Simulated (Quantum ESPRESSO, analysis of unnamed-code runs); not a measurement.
# Vibrations at H_N in GaN (F-43m) from displaced atoms (Quantum ESPRESSO)

Aim: the highest vibrational modes at H_N in GaN (F-43m), charge +1, from forces under small displacements. Model: a cell of 54 host atoms with 1 N taken out and 1 H put in.

Method: Quantum ESPRESSO plane-wave DFT, PBE, GBRV 1.5 PBE potentials; relaxation and finite-displacement force constants of a defect supercell, in Quantum ESPRESSO 7.5.

## (1) Set-up

The cell holds 54 atoms: 27 Ga, 26 N and 1 H. Cell: a = 9.640 Å, b = 9.640 Å, c = 9.640 Å, α = 60.0°, β = 60.0°, γ = 60.0°. It derives from GaN. Nearest the centre at fractional (0.417, 0.417, 0.417): H28 at 0.01 Å, Ga33 at 1.94 Å, Ga29 at 1.96 Å, Ga27 at 1.96 Å, Ga45 at 1.96 Å, N34 at 3.18 Å, N16 at 3.19 Å, N26 at 3.21 Å. The cell carries charge +1.

The host's cell was relaxed beforehand at this level; the supercell's shortest repeat is 9.6 Å, and it is sampled at the zone centre.

## (2) Relaxation

Harmonic modes want a structure without forces; the start is slightly displaced and has no symmetry.

The input, pw.in:

```
&CONTROL
  calculation = 'relax'
  prefix = 'pwscf'
  outdir = './tmp'
  pseudo_dir = './pseudo'
  tprnfor = .true.
  disk_io = 'low'
  nstep = 90
  forc_conv_thr = 0.00047
  etot_conv_thr = 0.0001
/
&SYSTEM
  ibrav = 0
  A = 9.63996584
  nat = 54
  ntyp = 3
  ecutwfc = 45
  ecutrho = 360
  nbnd = 330
  occupations = 'smearing'
  smearing = 'fd'
  degauss = 0.00073499
  nspin = 2
  starting_magnetization(1) = 0.0263
  starting_magnetization(2) = 0.1
  starting_magnetization(3) = 0.5
  tot_magnetization = 1
  tot_charge = 1
  nosym = .true.
/
&ELECTRONS
  conv_thr = 5d-08
  electron_maxstep = 100
  mixing_beta = 0.3
/
&IONS
  ion_dynamics = 'bfgs'
/
ATOMIC_SPECIES
Ga    69.7230 ga_pbe_v1.4.uspp.F.UPF
N     14.0070 n_pbe_v1.2.uspp.F.UPF
H      1.0080 h_pbe_v1.4.uspp.F.UPF
CELL_PARAMETERS alat
   0.0000000000    0.7071067810    0.7071067810
   0.7071067810    0.0000000000    0.7071067810
   0.7071067810    0.7071067810    0.0000000000
ATOMIC_POSITIONS alat
Ga     0.0000019141    0.0004648547   -0.0004265646
N      0.1164653496    0.1171436524    0.1163081062
Ga     0.2357958451    0.2377876649   -0.0007658842
N      0.3525879178    0.3543155955    0.1184064542
Ga     0.4715685475    0.4699566918   -0.0000455165
N      0.5903375579    0.5871640232    0.1171390699
Ga     0.2327439157   -0.0020065492    0.2328364799
N      0.3531875835    0.1158789554    0.3539754838
Ga     0.4716484288    0.2354113916    0.2317861266
N      0.5884174327    0.3534779219    0.3537297018
Ga     0.7047258559    0.4706611260    0.2341796630
N      0.8236993425    0.5909064325    0.3522968487
Ga     0.4713539162    0.0013761302    0.4704964255
N      0.5890818401    0.1180230148    0.5893548967
Ga     0.7052005670    0.2358207362    0.4735188799
N      0.8225505198    0.3548906089    0.5894413683
Ga     0.9418108992    0.4745172130    0.4725906136
N      1.0587940514    0.5893715997    0.5901529925
Ga    -0.0002937492    0.2367648838    0.2355987579
N      0.1188893821    0.3557917634    0.3525020451
Ga     0.2360183485    0.4706836038    0.2359002928
N      0.3517060895    0.5883542447    0.3532481052
Ga     0.4728030171    0.7088887717    0.2336428218
N      0.5880191697    0.8259645072    0.3504531412
Ga     0.2349815578    0.2355508797    0.4733604637
N      0.3546261182    0.3530442392    0.5886821386
Ga     0.4710152111    0.4737751661    0.4707385044
H      0.5887831174    0.5898042872    0.5890677293
Ga     0.7067998023    0.7053732679    0.4713865930
N      0.8242676889    0.8267724317    0.5902718710
Ga     0.4713669526    0.2367422760    0.7065779364
N      0.5908927827    0.3535449886    0.8258656670
Ga     0.7050981225    0.4719439625    0.7044798980
N      0.8217908943    0.5887818781    0.8235576039
Ga     0.9430643111    0.7105996719    0.7058126013
N      1.0596893014    0.8252775242    0.8257250507
Ga    -0.0002744917    0.4710840885    0.4724975685
N      0.1186601179    0.5876472284    0.5891324429
Ga     0.2357571674    0.7054659796    0.4718088360
N      0.3522183912    0.8264704684    0.5895555677
Ga     0.4715434835    0.9418893881    0.4712199611
N      0.5861471134    1.0588996764    0.5898202376
Ga     0.2323901629    0.4727218622    0.7043898162
N      0.3547308923    0.5879400387    0.8261700385
Ga     0.4716082836    0.7047154318    0.7090504840
N      0.5914989790    0.8248555172    0.8245316914
Ga     0.7068580244    0.9412916827    0.7088162063
N      0.8241131593    1.0605805180    0.8237235244
Ga     0.4704303371    0.4694163521    0.9447650689
N      0.5890158871    0.5907586462    1.0606809048
Ga     0.7060262737    0.7065984515    0.9419373094
N      0.8249702957    0.8243739876    1.0601934866
Ga     0.9406639486    0.9415535712    0.9453827914
N      1.0596157177    1.0590199782    1.0611850587
K_POINTS gamma
```

Run with:

```bash
> OMP_NUM_THREADS=1 mpirun -n 4 pw.x -in pw.in > pw.out
```

The log of the run:

```text
[shortened: banners, details of potentials and solvers, and blank lines are left out]
     gamma-point specific algorithms are used
     one sub-group per band group will be used
     scalapack distributed-memory algorithm (size of sub-group:  2*  2 procs)
     bravais-lattice index     =            0
     lattice parameter (alat)  =      18.2169  a.u.
     unit-cell volume          =    4274.7241 (a.u.)^3
     number of atoms/cell      =           54
     number of atomic types    =            3
     number of electrons       =       643.00 (up: 322.00, down: 321.00)
     number of Kohn-Sham states=          330
     kinetic-energy cutoff     =      45.0000  Ry
     charge density cutoff     =     360.0000  Ry
     scf convergence threshold =      5.0E-08
     mixing beta               =       0.3000
     number of iterations used =            8  plain     mixing
     energy convergence thresh.=      1.0E-04
     force convergence thresh. =      4.7E-04
     Exchange-correlation=  SLA  PW   PBX  PBC
                           (   1   4   3   4   0   0   0)
     nstep                     =           90
     crystal axes: (cart. coord. in units of alat)
               a(1) = (   0.000000   0.707107   0.707107 )
               a(2) = (   0.707107   0.000000   0.707107 )
               a(3) = (   0.707107   0.707107   0.000000 )
     PseudoPot. # 1 for Ga read from file:
     ga_pbe_v1.4.uspp.F.UPF
     Pseudo is Ultrasoft + core correction, Zval = 19.0
[...]
PseudoPot. # 2 for N  read from file:
     n_pbe_v1.2.uspp.F.UPF
     Pseudo is Ultrasoft + core correction, Zval =  5.0
     PseudoPot. # 3 for H  read from file:
     h_pbe_v1.4.uspp.F.UPF
     Pseudo is Ultrasoft, Zval =  1.0
     atomic species   valence    mass     pseudopotential
     Ga               19.00    69.72300     Ga( 1.00)
     N                 5.00    14.00700     N ( 1.00)
     H                 1.00     1.00800     H ( 1.00)
     Starting magnetic structure
     atomic species   magnetization
     Ga              0.026
     N               0.100
     H               0.500
     No symmetry found
     site n.     atom                  positions (alat units)
         1        Ga     tau(   1) = (   0.0000019   0.0004649  -0.0004266  )
         2        N      tau(   2) = (   0.1164653   0.1171437   0.1163081  )
         3        Ga     tau(   3) = (   0.2357958   0.2377877  -0.0007659  )
         4        N      tau(   4) = (   0.3525879   0.3543156   0.1184065  )
[...]
number of k points=     1  Fermi-Dirac smearing, width (Ry)=  0.0007
                       cart. coord. in units 2pi/alat
        k(    1) = (   0.0000000   0.0000000   0.0000000), wk =   1.0000000
     Dense  grid:   246405 G-vectors     FFT dimensions: ( 120, 120, 120)
     Smooth grid:    87056 G-vectors     FFT dimensions: (  80,  80,  80)
     Generating pointlists ...
     new r_m :   0.0819 (alat units)  1.4921 (a.u.) for type    1
     new r_m :   0.0819 (alat units)  1.4921 (a.u.) for type    2
     new r_m :   0.0833 (alat units)  1.5167 (a.u.) for type    3
     starting charge     616.9997, renormalised to     643.0000
     Self-consistent Calculation
     iteration #  1     ecut=    45.00 Ry     beta= 0.30
     total energy              =  -11713.22686519 Ry
     estimated scf accuracy    <     128.43300776 Ry
     total magnetization       =     1.00 Bohr mag/cell
     absolute magnetization    =     4.78 Bohr mag/cell
     iteration #  2     ecut=    45.00 Ry     beta= 0.30
     total energy              =  -11740.76839447 Ry
     estimated scf accuracy    <       1.55563426 Ry
     total magnetization       =     1.00 Bohr mag/cell
[...]
[... 101 further cycles ...]
     iteration #  7     ecut=    45.00 Ry     beta= 0.30
     total energy              =  -11741.01570378 Ry
     estimated scf accuracy    <          8.5E-10 Ry
     total magnetization       =     1.00 Bohr mag/cell
     absolute magnetization    =     1.07 Bohr mag/cell
     iteration #  8     ecut=    45.00 Ry     beta= 0.30
     Magnetic moment per site  (integrated on atomic sphere of radius R)
     atom   1 (R=0.082)  charge= 15.9137  magn=  0.0042
     atom   2 (R=0.082)  charge=  4.1261  magn=  0.0156
     atom   3 (R=0.082)  charge= 15.9128  magn=  0.0025
     atom   4 (R=0.082)  charge=  4.1259  magn=  0.0156
[...]
End of self-consistent calculation
 ------ SPIN UP ------------
          k = 0.0000 0.0000 0.0000 ( 11038 PWs)   bands (ev):
   -83.1384 -83.1375 -83.1365 -83.1363 -82.9588 -82.9587 -82.9579 -82.9578
   -82.9578 -82.9576 -82.9576 -82.9574 -82.4549 -82.4545 -82.4544 -82.4539
   -82.4536 -82.4535 -82.4354 -82.4351 -82.4350 -82.4349 -82.4344 -82.4344
   -82.4239 -82.4237 -82.4234 -82.4229 -82.4228 -82.4225 -82.3069 -82.3065
[...]
------ SPIN DOWN ----------
          k = 0.0000 0.0000 0.0000 ( 11038 PWs)   bands (ev):
   -83.1370 -83.1361 -83.1351 -83.1350 -82.9582 -82.9581 -82.9573 -82.9572
   -82.9572 -82.9570 -82.9570 -82.9568 -82.4542 -82.4539 -82.4538 -82.4532
   -82.4529 -82.4528 -82.4349 -82.4347 -82.4345 -82.4345 -82.4340 -82.4339
   -82.4235 -82.4233 -82.4230 -82.4225 -82.4224 -82.4221 -82.3059 -82.3055
[...]
the spin up/dw Fermi energies are    13.3127   11.7802 ev
!    total energy              =  -11741.01570378 Ry
     estimated scf accuracy    <          5.5E-11 Ry
     smearing contrib. (-TS)   =      -0.00000000 Ry
     internal energy E=F+TS    =  -11741.01570378 Ry
     The total energy is F=E-TS. E is the sum of the following terms:
     one-electron contribution =   -9267.94104916 Ry
     hartree contribution      =    4964.61611933 Ry
     xc contribution           =   -1454.11149271 Ry
     ewald contribution        =   -5983.57928125 Ry
     total magnetization       =     1.00 Bohr mag/cell
     absolute magnetization    =     1.07 Bohr mag/cell
     convergence has been achieved in   8 iterations
     Forces acting on atoms (cartesian axes, Ry/au):
     atom    1 type  1   force =    -0.00002908    0.00014220    0.00001436
     atom    2 type  2   force =    -0.00012271   -0.00032509   -0.00018450
     atom    3 type  1   force =     0.00022679    0.00018186   -0.00046824
     atom    4 type  2   force =     0.00020174    0.00014908    0.00012025
[...]
Total force =     0.002462     Total SCF correction =     0.000084
     Energy error            =      1.3E-05 Ry
     Gradient error          =      6.4E-04 Ry/Bohr
     number of scf cycles    =  13
     number of bfgs steps    =  12
     energy             old  =  -11741.0156903531 Ry
     energy             new  =  -11741.0157037813 Ry
     CASE: energy            _new < energy            _old
     new trust radius        =       0.0025116650 bohr
     new conv_thr            =       0.0000000005 Ry
ATOMIC_POSITIONS (alat)
Ga              -0.0010455316       -0.0004942445       -0.0007298224
N                0.1170558848        0.1176565591        0.1174510560
Ga               0.2350418928        0.2356370034        0.0012532495
N                0.3531126299        0.3537540781        0.1172742343
[...]
Generating pointlists ...
     Self-consistent Calculation
     iteration #  1     ecut=    45.00 Ry     beta= 0.30
     total energy              =  -11741.01571111 Ry
     estimated scf accuracy    <       0.00001067 Ry
     total magnetization       =     1.00 Bohr mag/cell
     absolute magnetization    =     1.07 Bohr mag/cell
     iteration #  2     ecut=    45.00 Ry     beta= 0.30
     total energy              =  -11741.01571210 Ry
     estimated scf accuracy    <       0.00000172 Ry
     total magnetization       =     1.00 Bohr mag/cell
[...]
iteration #  7     ecut=    45.00 Ry     beta= 0.30
     total energy              =  -11741.01571216 Ry
     estimated scf accuracy    <          1.8E-09 Ry
     total magnetization       =     1.00 Bohr mag/cell
     absolute magnetization    =     1.07 Bohr mag/cell
     iteration #  8     ecut=    45.00 Ry     beta= 0.30
     Magnetic moment per site  (integrated on atomic sphere of radius R)
     atom   1 (R=0.082)  charge= 15.9138  magn=  0.0042
     atom   2 (R=0.082)  charge=  4.1257  magn=  0.0156
     atom   3 (R=0.082)  charge= 15.9127  magn=  0.0025
     atom   4 (R=0.082)  charge=  4.1256  magn=  0.0156
[...]
End of self-consistent calculation
 ------ SPIN UP ------------
          k = 0.0000 0.0000 0.0000 ( 11038 PWs)   bands (ev):
   -83.1391 -83.1386 -83.1373 -83.1372 -82.9596 -82.9595 -82.9591 -82.9590
   -82.9585 -82.9585 -82.9584 -82.9583 -82.4545 -82.4543 -82.4542 -82.4538
   -82.4536 -82.4534 -82.4352 -82.4350 -82.4349 -82.4348 -82.4346 -82.4344
   -82.4236 -82.4235 -82.4234 -82.4231 -82.4229 -82.4226 -82.3068 -82.3065
[...]
------ SPIN DOWN ----------
          k = 0.0000 0.0000 0.0000 ( 11038 PWs)   bands (ev):
   -83.1377 -83.1372 -83.1360 -83.1358 -82.9590 -82.9589 -82.9585 -82.9584
   -82.9579 -82.9579 -82.9578 -82.9577 -82.4538 -82.4536 -82.4535 -82.4531
   -82.4529 -82.4527 -82.4348 -82.4346 -82.4345 -82.4344 -82.4342 -82.4340
   -82.4232 -82.4231 -82.4230 -82.4227 -82.4225 -82.4222 -82.3058 -82.3056
[...]
the spin up/dw Fermi energies are    13.3125   11.7800 ev
!    total energy              =  -11741.01571216 Ry
     estimated scf accuracy    <          8.4E-11 Ry
     smearing contrib. (-TS)   =      -0.00000000 Ry
     internal energy E=F+TS    =  -11741.01571216 Ry
     The total energy is F=E-TS. E is the sum of the following terms:
     one-electron contribution =   -9267.72917085 Ry
     hartree contribution      =    4964.51072208 Ry
     xc contribution           =   -1454.11095607 Ry
     ewald contribution        =   -5983.68630732 Ry
     total magnetization       =     1.00 Bohr mag/cell
     absolute magnetization    =     1.07 Bohr mag/cell
     convergence has been achieved in   8 iterations
     Forces acting on atoms (cartesian axes, Ry/au):
     atom    1 type  1   force =     0.00004232    0.00015850    0.00006162
     atom    2 type  2   force =    -0.00001478   -0.00010066   -0.00012367
     atom    3 type  1   force =     0.00014691    0.00015627   -0.00001592
     atom    4 type  2   force =     0.00007487    0.00006475    0.00023847
[...]
Total force =     0.001764     Total SCF correction =     0.000050
     Energy error            =      8.4E-06 Ry
     Gradient error          =      3.7E-04 Ry/Bohr
     bfgs converged in  14 scf cycles and  13 bfgs steps
     (criteria: energy <  1.0E-04 Ry, force <  4.7E-04 Ry/Bohr)
     End of BFGS Geometry Optimization
     Final energy             =  -11741.0157121595 Ry
Begin final coordinates
ATOMIC_POSITIONS (alat)
Ga              -0.0010455316       -0.0004942445       -0.0007298224
N                0.1170558848        0.1176565591        0.1174510560
Ga               0.2350418928        0.2356370034        0.0012532495
N                0.3531126299        0.3537540781        0.1172742343
[...]
End final coordinates
   JOB DONE.
```

Run time: 9.9 min. Hardware: 4 MPI ranks of AMD EPYC 9R45, shared host; peak memory 1.9 GiB.

(Part 1 of 2 ends here.)

[Logs are printed without paths, hosts, clocks, repeated set-up lines and the standing remarks that a program may print on its own settings, such as how far it seeks lower states.]

[Hosts, paths, dates, database ids (printed as entryN), source tags and the programs' standing remarks are cut or masked in the printed files.]
